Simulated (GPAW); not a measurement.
Computed results, one entry a study.

```
1T-SrClI monolayer in an electric field
1.0
     4.60926    0.00000    0.00000
    -2.30464    3.99174    0.00000
     0.00000    0.00000   19.22560
I Sr Cl
1 1 1
Direct
  0.66667 0.33333 0.41611
  0.00000 0.00000 0.51663
  0.33333 0.66667 0.58389
# method: GPAW, PAW setups; slab in vacuum (and 2 further levels or steps)
# program: GPAW 26.7.0
# settings of one run: mode pw, cutoff 400 eV, PBE, k mesh (9, 9), fermi-dirac smearing, smearing width 0.05 eV, nbands 160, dipole on, probe 5.8 Å, vac 8 Å
# cost: 10 runs, 12 min in all on 1 thread of AMD EPYC 7R13 (Zen 3), shared host (the runs of this entry)
# notes: The levels nearest the Fermi level on the mesh lie 4.34 eV apart, so the slab is gapped there: the smearing puts the Fermi level inside the gap, and from either face the ionisation energy is the work function plus 2.2 eV. Both are Kohn-Sham levels on the mesh, and semilocal gaps are too small, so the affinity tends to come out too large and the ionisation energy too small. The relaxation of atoms and cell ran in a fully periodic cell without the dipole layer, so the atoms of this polar layer felt a small spurious field. The layer’s cell and atoms come from the relaxation; spin-orbit coupling and temperature are left out.
# work function, upper and lower face (Fermi level placed in the gap by the smearing): 4.012 and 4.763 eV
# ionisation energy from the upper face (highest filled level on the mesh): 6.24 eV
# electron affinity from the upper face (lowest empty Kohn-Sham level on the mesh): 1.90 eV
# dipole along the normal: 0.0765 e Å
# induced dipole per field: 0.433 e Å per V/Å
# out-of-plane polarisability per area, α/(ε0 A): 4.26 Å
```

[Logs are printed without paths, hosts, clocks, repeated set-up lines and the standing remarks that a program may print on its own settings, such as how far it seeks lower states.]

[Hosts, paths, dates, database ids (printed as entryN), source tags and the programs' standing remarks are cut or masked in the printed files.]
